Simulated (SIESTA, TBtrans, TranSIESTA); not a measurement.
# Bi chain with one bond drawn out by 0.3 Å: electron transport, first of a series, part 4 of 5

How does the conductance change along a series of junctions, the first being Bi chain with one bond drawn out by 0.3 Å? The current runs along the third cell vector; the first and last atoms are layers of the leads.

SIESTA 5.4.2, TranSIESTA 5.4.2 and TBtrans 5.4.2; PBE, numerical atomic orbitals (SZP), PseudoDojo norm-conserving files converted to PSML; Green functions with half-infinite leads (the session's first sound run).

So far, transmission at the Fermi level: step 4 (T(E) at 0 V, case stretch 0.3 Å) 2.73; step 8 (another cell, case stretch 0.7 Å) 1.82; step 10 (another cell, case stretch 0.7 Å, bias 0.5 V) 1.77; step 13 (another cell, case stretch 1.2 Å, bias 0.5 V) 0.773; step 14 (another cell, case stretch 1.8 Å) 0.217.

### 15. The open system under bias, case stretch 1.8 Å, bias 0.5 V

This step: PBE, numerical atomic orbitals (SZP), PseudoDojo norm-conserving files converted to PSML; open system by non-equilibrium Green functions (TranSIESTA 5.4.2).

At this level the bias starts from its own zero-bias density: 0.5 V.

Contents of DEV.fdf:

```
SystemLabel DEV
NumberOfAtoms 10
NumberOfSpecies 1
%block ChemicalSpeciesLabel
  1 83 Bi
%endblock ChemicalSpeciesLabel
LatticeConstant 1.0 Ang
%block LatticeVectors
  9.000000 0.000000 0.000000
  0.000000 9.000000 0.000000
  0.000000 0.000000 30.800000
%endblock LatticeVectors
AtomicCoordinatesFormat Ang
%block AtomicCoordinatesAndAtomicSpecies
  4.500000 4.500000 1.450000 1
  4.500000 4.500000 4.350000 1
  4.500000 4.500000 7.250000 1
  4.500000 4.500000 10.150000 1
  4.500000 4.500000 13.050000 1
  4.500000 4.500000 17.750000 1
  4.500000 4.500000 20.650000 1
  4.500000 4.500000 23.550000 1
  4.500000 4.500000 26.450000 1
  4.500000 4.500000 29.350000 1
%endblock AtomicCoordinatesAndAtomicSpecies
XC.Functional GGA
XC.Authors PBE
PAO.BasisSize SZP
PAO.EnergyShift 0.01 Ry
PAO.SplitNorm 0.15
Mesh.Cutoff 250 Ry
ElectronicTemperature 300 K
Spin non-polarized
MaxSCFIterations 120
SCF.MustConverge true
SCF.DM.Tolerance 0.002
SCF.H.Tolerance 0.03 eV
TS.SCF.DM.Tolerance 0.0001
TS.SCF.H.Tolerance 3.675e-04 Ry
SCF.Mixer.Method Pulay
SCF.Mixer.Weight 0.1
SCF.Mixer.History 4
WriteMullikenPop 1
%block kgrid.MonkhorstPack
  1 0 0 0.0
  0 1 0 0.0
  0 0 5 0.0
%endblock kgrid.MonkhorstPack
%block TS.Elecs
  Left
  Right
%endblock TS.Elecs
%block TS.Elec.Left
  HS ELEC.TSHS
  chemical-potential Left
  semi-inf-direction -A3
  electrode-position 1
  bulk true
  Eta 0.0001 eV
  Out-of-core true
  tbt.Out-of-core false
%endblock TS.Elec.Left
%block TS.Elec.Right
  HS ELEC.TSHS
  chemical-potential Right
  semi-inf-direction +A3
  electrode-position end -1
  bulk true
  Eta 0.0001 eV
  Out-of-core true
  tbt.Out-of-core false
%endblock TS.Elec.Right
%block TS.ChemPots
  Left
  Right
%endblock TS.ChemPots
%block TS.ChemPot.Left
  mu V/2
  contour.eq
    begin
      C-Left
      T-Left
    end
%endblock TS.ChemPot.Left
%block TS.Contour.C-Left
  part circle
  from -50.0 eV + V/2 to -10 kT + V/2
  points 25
  method g-legendre
%endblock TS.Contour.C-Left
%block TS.Contour.T-Left
  part tail
  from prev to inf
  points 10
  method g-fermi
%endblock TS.Contour.T-Left
%block TS.ChemPot.Right
  mu -V/2
  contour.eq
    begin
      C-Right
      T-Right
    end
%endblock TS.ChemPot.Right
%block TS.Contour.C-Right
  part circle
  from -50.0 eV - V/2 to -10 kT - V/2
  points 25
  method g-legendre
%endblock TS.Contour.C-Right
%block TS.Contour.T-Right
  part tail
  from prev to inf
  points 10
  method g-fermi
%endblock TS.Contour.T-Right
TS.Elecs.Neglect.Principal true
TS.Contours.Eq.Pole 2.5 eV
%block TS.Contours.nEq
  neq
%endblock TS.Contours.nEq
%block TS.Contour.nEq.neq
  part line
  from -|V|/2 - 5 kT to |V|/2 + 5 kT
  delta 0.02 eV
  method mid-rule
%endblock TS.Contour.nEq.neq
SaveElectrostaticPotential true
DM.UseSaveDM true
SolutionMethod transiesta
TS.Voltage 0.5 eV
TS.SCF.dQ.Converge false
TS.Contours.nEq.Eta 0.005 eV
```

Run with:

```console
$ OMP_NUM_THREADS=1 mpirun -n 2 siesta DEV.fdf > s3.scf0.5.out
```

The program printed:

```text
[...]
initatomlists: Number of atoms, orbitals, and projectors:     10   140   180
siesta: k-grid: Number of k-points = 3
ts: Voltage                                         =    0.5000 Volts
Attempting to read DM, EDM from TSDE file... Succeeded...
InitMesh: MESH = 90 x 90 x 300 = 2430000
[...]
iscf     Eharris(eV)        E_KS(eV)     FreeEng(eV)     dDmax    Ef(eV) dHmax(eV)
[...]
ts-scf:    7   -26189.037548   -26189.032253   -26189.032253  0.000541 -4.189684  0.012469
ts-q:    59.256    44.265     0.731    44.265     0.723  0.381E-02
[...]
ts-q:    59.256    44.265     0.731    44.265     0.723  0.365E-02
ts-scf:   10   -26189.027269   -26189.027333   -26189.027333  0.000024 -4.189684  0.000547
[...]
SCF Convergence by DM+H criterion
max |DM_out - DM_in|         :     0.0000235694
max |H_out - H_in|      (eV) :     0.0005466252
     Q(TS) - Q(dev)          :     0.0036510649
SCF cycle converged after 10 iterations
Total charge                  [Q]  :    150.00365
Excess charge                [dQ]  :  3.65106E-03
siesta:         Total =  -22300.310896
siesta:         Fermi =      -4.189684
dhscf: Vacuum level (max, mean) =    0.305507   -0.058213 eV
Job completed
```

Run time: 41 s. Hardware: 2 MPI ranks of Intel Xeon Platinum 8259CL at 2.50GHz (Skylake/Cascade Lake), shared host; peak memory 0.67 GiB.

The open region is not held to a fixed charge; it ends 0.0037 electron over neutrality, which is small.

### 16. Transmission and current under bias, case stretch 1.8 Å, bias 0.5 V

This step: PBE, numerical atomic orbitals (SZP), PseudoDojo norm-conserving files converted to PSML; open system by non-equilibrium Green functions (TBtrans 5.4.2).

Contents of TBT.fdf:

```
TS.Voltage 0.5 eV
%block TBT.k
  1 0 0 0.0
  0 1 0 0.0
  0 0 1 0.0
%endblock TBT.k
%block TBT.Contour.line
  from -2.0125 eV to 2.0125 eV
  delta 0.025 eV
  method mid-rule
%endblock TBT.Contour.line
TBT.T.Bulk true
TBT.DOS.Gf true
TBT.T.Eig 3
TBT.Elecs.Eta 0.0001 eV
TBT.DOS.A true
TBT.Current.Orb true
%include DEV.fdf
```

Run with:

```console
$ OMP_NUM_THREADS=1 mpirun -n 2 tbtrans TBT.fdf > s3.tbt0.5.out
```

The program printed:

```text
[set-up: chosen lines alone; mixer, timer, moment and ruler lines and repeats of a warning are left out throughout]
                           *  WELCOME TO TBtrans  *
reinit: Reading from file TBT.fdf
reinit: System Label: DEV
tbt: Number of transport k-points = 1
tbt: Electronic temperature (reference)             =  300.0000 K
tbt: Voltage                                        =    0.5000 Volts
tbt:           >> Electrodes <<
tbt: >> Left
tbt:   Chemical shift                               =    0.250000 eV
tbt:   Electronic temperature                       =  300.000000 K
[...]
tbt:   Chemical shift                               =   -0.250000 eV
tbt:   Electronic temperature                       =  300.000000 K
tbt:   Electrode self-energy imaginary Eta          =  0.1000E-03 eV
ts:              >> TBtrans contour <<
 Left principal cell is perfect!
 Right principal cell is perfect!
Region (4): [A]-device
  [ 4 -- 7 ]
  [ 1 -- 3 ]
  [ 4 -- 5 ]
  [ 8 -- 10 ]
  [ 6 -- 7 ]
Region (3): [TRI] device region
tbt: [memory] sum of electrode and sparse: 426.508 kB
tbt: Estimated file size of DEV.TBT.nc: 1.573 MB
[...]
Currents (ensure entire Fermi function window):
Left -> Right, V [V] / I [A]: 0.500000     V / 0.411918E-05 A
Left -> Right, V [V] / P [W]: 0.500000     V / -.988578E-06 W
```

The job ended after 2.7 s (2 MPI ranks; peak memory 0.21 GiB).

The current is 8.24 μA for both spins, so I/V is 0.213 G0. TBtrans prints one spin, half of that. By hand: Landauer's sum over the window from -0.25 to 0.25 eV: T at five even points is 0.189, 0.201, 0.213, 0.225, 0.235, Simpson's rule gives a mean of 0.213, and I ≈ 77.48 µS × 0.213 × 0.5 V = 8.24 μA, with sharp Fermi edges.

### 17. Transmission at zero bias, case stretch 2.5 Å

Changed here: stretch 2.5 Å. The self-consistent run for this step, of the same form as before, is left out; it ended after 17 cycles with 0.0066 electron out of balance.

Changes to TBT.fdf since step 16:

```diff
@@ -1,2 +1,2 @@
-TS.Voltage 0.5 eV
+TS.Voltage 0 eV
 %block TBT.k
```

Run with:

```console
$ OMP_NUM_THREADS=1 mpirun -n 2 tbtrans TBT.fdf > s4.tbt0.out
```

The program printed:

```text
[set-up: chosen lines alone; mixer, timer, moment and ruler lines and repeats of a warning are left out throughout]
                           *  WELCOME TO TBtrans  *
reinit: Reading from file TBT.fdf
reinit: System Label: DEV
tbt: Number of transport k-points = 1
tbt: Electronic temperature (reference)             =  300.0000 K
tbt: No applied bias
tbt:           >> Electrodes <<
tbt: >> Left
tbt:   Chemical shift                               =    0.000000 eV
tbt:   Electronic temperature                       =  300.000000 K
[...]
tbt:   Chemical shift                               =    0.000000 eV
tbt:   Electronic temperature                       =  300.000000 K
tbt:   Electrode self-energy imaginary Eta          =  0.1000E-03 eV
ts:              >> TBtrans contour <<
 Left principal cell is perfect!
 Right principal cell is perfect!
Region (4): [A]-device
  [ 4 -- 7 ]
  [ 1 -- 3 ]
  [ 4 -- 5 ]
  [ 8 -- 10 ]
  [ 6 -- 7 ]
Region (4): [TRI] device region
tbt: [memory] sum of electrode and sparse: 403.758 kB
tbt: Estimated file size of DEV.TBT.nc: 1.296 MB
[...]
Currents (ensure entire Fermi function window):
Left -> Right, V [V] / I [A]:  0.00000     V /  0.00000     A
Left -> Right, V [V] / P [W]:  0.00000     V /  0.00000     W
```

Elapsed: 2.7 s, on 2 MPI ranks; peak memory 0.21 GiB.

The conductance is 0.0339 G0, 0.012 times that of the case stretch 0.3 Å. The largest eigenchannels at the Fermi level pass 0.028, 0.0028 and 0.0028. The thermopower is negative, since T(E) rises through the Fermi level.

### 18. The open system under bias, case stretch 2.5 Å, bias 0.5 V

This step: PBE, numerical atomic orbitals (SZP), PseudoDojo norm-conserving files converted to PSML; open system by non-equilibrium Green functions (TranSIESTA 5.4.2).

At this level the bias starts from its own zero-bias density: 0.5 V.

Changes to DEV.fdf since step 15:

```diff
@@ -10,3 +10,3 @@
   0.000000 9.000000 0.000000
-  0.000000 0.000000 30.800000
+  0.000000 0.000000 31.500000
 %endblock LatticeVectors
@@ -19,7 +19,7 @@
   4.500000 4.500000 13.050000 1
-  4.500000 4.500000 17.750000 1
-  4.500000 4.500000 20.650000 1
-  4.500000 4.500000 23.550000 1
-  4.500000 4.500000 26.450000 1
-  4.500000 4.500000 29.350000 1
+  4.500000 4.500000 18.450000 1
+  4.500000 4.500000 21.350000 1
+  4.500000 4.500000 24.250000 1
+  4.500000 4.500000 27.150000 1
+  4.500000 4.500000 30.050000 1
 %endblock AtomicCoordinatesAndAtomicSpecies
```

Run with:

```console
$ OMP_NUM_THREADS=1 mpirun -n 2 siesta DEV.fdf > s4.scf0.5.out
```

The program printed:

```text
[...]
initatomlists: Number of atoms, orbitals, and projectors:     10   140   180
siesta: k-grid: Number of k-points = 3
ts: Voltage                                         =    0.5000 Volts
Attempting to read DM, EDM from TSDE file... Succeeded...
InitMesh: MESH = 90 x 90 x 300 = 2430000
[...]
iscf     Eharris(eV)        E_KS(eV)     FreeEng(eV)     dDmax    Ef(eV) dHmax(eV)
[...]
ts-scf:    6   -26189.176594   -26189.138038   -26189.138038  0.001471 -4.185517  0.013943
ts-q:    59.258    44.269     0.728    44.269     0.723  0.772E-02
[...]
ts-q:    59.257    44.269     0.728    44.269     0.723  0.696E-02
ts-scf:    9   -26189.140688   -26189.142015   -26189.142015  0.000090 -4.185517  0.002792
[...]
SCF Convergence by DM+H criterion
max |DM_out - DM_in|         :     0.0000896460
max |H_out - H_in|      (eV) :     0.0027918240
     Q(TS) - Q(dev)          :     0.0069578588
SCF cycle converged after 9 iterations
Total charge                  [Q]  :    150.00696
Excess charge                [dQ]  :  6.95786E-03
siesta:         Total =  -22300.250303
siesta:         Fermi =      -4.185517
dhscf: Vacuum level (max, mean) =    0.305056   -0.085493 eV
Job completed
```

Wall time 34 s (2 MPI ranks); peak memory 0.67 GiB.

The open region is not held to a fixed charge; it ends 0.0070 electron over neutrality, which is small.

### 19. Transmission and current under bias, case stretch 2.5 Å, bias 0.5 V

This step: PBE, numerical atomic orbitals (SZP), PseudoDojo norm-conserving files converted to PSML; open system by non-equilibrium Green functions (TBtrans 5.4.2).

Changes to TBT.fdf since step 17:

```diff
@@ -1,2 +1,2 @@
-TS.Voltage 0 eV
+TS.Voltage 0.5 eV
 %block TBT.k
```

Run with:

```console
$ OMP_NUM_THREADS=1 mpirun -n 2 tbtrans TBT.fdf > s4.tbt0.5.out
```

The program printed:

```text
[set-up: chosen lines alone; mixer, timer, moment and ruler lines and repeats of a warning are left out throughout]
                           *  WELCOME TO TBtrans  *
reinit: Reading from file TBT.fdf
reinit: System Label: DEV
tbt: Number of transport k-points = 1
tbt: Electronic temperature (reference)             =  300.0000 K
tbt: Voltage                                        =    0.5000 Volts
tbt:           >> Electrodes <<
tbt: >> Left
tbt:   Chemical shift                               =    0.250000 eV
tbt:   Electronic temperature                       =  300.000000 K
[...]
tbt:   Chemical shift                               =   -0.250000 eV
tbt:   Electronic temperature                       =  300.000000 K
tbt:   Electrode self-energy imaginary Eta          =  0.1000E-03 eV
ts:              >> TBtrans contour <<
 Left principal cell is perfect!
 Right principal cell is perfect!
Region (4): [A]-device
  [ 4 -- 7 ]
  [ 1 -- 3 ]
  [ 4 -- 5 ]
  [ 8 -- 10 ]
  [ 6 -- 7 ]
Region (4): [TRI] device region
tbt: [memory] sum of electrode and sparse: 403.758 kB
tbt: Estimated file size of DEV.TBT.nc: 1.296 MB
[...]
Currents (ensure entire Fermi function window):
Left -> Right, V [V] / I [A]: 0.500000     V / 0.648997E-06 A
Left -> Right, V [V] / P [W]: 0.500000     V / -.153805E-06 W
```

Wall time 2.5 s (2 MPI ranks); peak memory 0.21 GiB.

The current is 1.30 μA for both spins, so I/V is 0.0335 G0. TBtrans prints one spin, half of that. By hand: Landauer's sum over the window from -0.25 to 0.25 eV: T at five even points is 0.0288, 0.0311, 0.0335, 0.0359, 0.0382, Simpson's rule gives a mean of 0.0335, and I ≈ 77.48 µS × 0.0335 × 0.5 V = 1.30 μA, with sharp Fermi edges.

### 20. Transmission at zero bias, box 9 × 9 × 32.2 Å, case stretch 3.2 Å

Changed here: stretch 3.2 Å. The self-consistent run for this step, of the same form as before, is left out; it ended after 16 cycles with 0.0076 electron out of balance.

Changes to TBT.fdf since step 19:

```diff
@@ -1,2 +1,2 @@
-TS.Voltage 0.5 eV
+TS.Voltage 0 eV
 %block TBT.k
```

Run with:

```console
$ OMP_NUM_THREADS=1 mpirun -n 2 tbtrans TBT.fdf > s5.tbt0.out
```

The program printed:

```text
[set-up: chosen lines alone; mixer, timer, moment and ruler lines and repeats of a warning are left out throughout]
                           *  WELCOME TO TBtrans  *
reinit: Reading from file TBT.fdf
reinit: System Label: DEV
tbt: Number of transport k-points = 1
tbt: Electronic temperature (reference)             =  300.0000 K
tbt: No applied bias
tbt:           >> Electrodes <<
tbt: >> Left
tbt:   Chemical shift                               =    0.000000 eV
tbt:   Electronic temperature                       =  300.000000 K
[...]
tbt:   Chemical shift                               =    0.000000 eV
tbt:   Electronic temperature                       =  300.000000 K
tbt:   Electrode self-energy imaginary Eta          =  0.1000E-03 eV
ts:              >> TBtrans contour <<
 Left principal cell is perfect!
 Right principal cell is perfect!
Region (4): [A]-device
  [ 4 -- 7 ]
  [ 1 -- 3 ]
  [ 4 -- 5 ]
  [ 8 -- 10 ]
  [ 6 -- 7 ]
Region (4): [TRI] device region
tbt: [memory] sum of electrode and sparse: 395.531 kB
tbt: Estimated file size of DEV.TBT.nc: 1.196 MB
[...]
Currents (ensure entire Fermi function window):
Left -> Right, V [V] / I [A]:  0.00000     V /  0.00000     A
Left -> Right, V [V] / P [W]:  0.00000     V /  0.00000     W
```

Elapsed: 2.6 s, on 2 MPI ranks; peak memory 0.22 GiB.

The conductance is 0.00312 G0, 0.0011 times that of the case stretch 0.3 Å. The largest eigenchannels at the Fermi level pass 0.0029, 1.0e-4 and 1.0e-4. The thermopower is negative, since T(E) rises through the Fermi level.

### 21. The series together

The series side by side:

```tsv
case	conductance (G₀)	thermopower (μV/K)
stretch 0.3 Å	2.733	-0.3129
stretch 0.7 Å	1.822	-1.189
stretch 1.2 Å	0.7963	-2.115
stretch 1.8 Å	0.2173	-3.099
stretch 2.5 Å	0.03392	-4.119
stretch 3.2 Å	0.003124	-4.948
```

The runs together. Transmission against energy, zero at the Fermi level:

```tsv
energy (eV)	stretch 0.3 Å	stretch 0.7 Å	stretch 1.2 Å	stretch 1.8 Å	stretch 2.5 Å	stretch 3.2 Å
-2.0000	0.936	0.653	0.273	0.0629	0.00794	5.7e-4
-1.7500	0.942	0.680	0.302	0.0733	0.00971	7.4e-4
-1.5000	0.947	0.702	0.328	0.0841	0.0117	9.3e-4
-1.2500	1.90	0.942	0.393	0.0998	0.0141	0.00116
-1.0000	2.30	1.17	0.467	0.119	0.0170	0.00144
-0.7500	2.50	1.38	0.549	0.141	0.0205	0.00177
-0.5000	2.62	1.57	0.640	0.166	0.0246	0.00217
-0.2500	2.69	1.72	0.727	0.192	0.0291	0.00262
0.0000	2.73	1.82	0.797	0.217	0.0339	0.00312
0.2500	2.75	1.87	0.840	0.238	0.0386	0.00367
0.4000	2.76	1.88	0.854	0.247	0.0412	0.00401
0.4250	2.76	1.88	0.855	0.249	0.0417	0.00407
0.5000	2.76	1.88	0.857	0.252	0.0429	0.00424
0.5500	2.75	1.87	0.858	0.255	0.0437	0.00436
0.7500	2.74	1.84	0.852	0.262	0.0469	0.00484
1.0000	2.71	1.78	0.827	0.266	0.0504	0.00545
1.1000	2.69	1.74	0.812	0.267	0.0517	0.00570
1.2500	2.65	1.66	0.783	0.266	0.0535	0.00608
1.5000	2.51	1.46	0.708	0.258	0.0558	0.00668
1.7500	1.78	0.996	0.573	0.238	0.0567	0.00724
2.0000	0.967	0.815	0.534	0.238	0.0596	0.00790
```

(Part 4 of 5 ends here.)

[Logs are printed without paths, hosts, clocks, repeated set-up lines and the standing remarks that a program may print on its own settings, such as how far it seeks lower states.]

[Hosts, paths, dates, database ids (printed as entryN), source tags and the programs' standing remarks are cut or masked in the printed files.]

[The hand estimate by Mott's formula is printed only where it lies within 25 % of the full integral.]
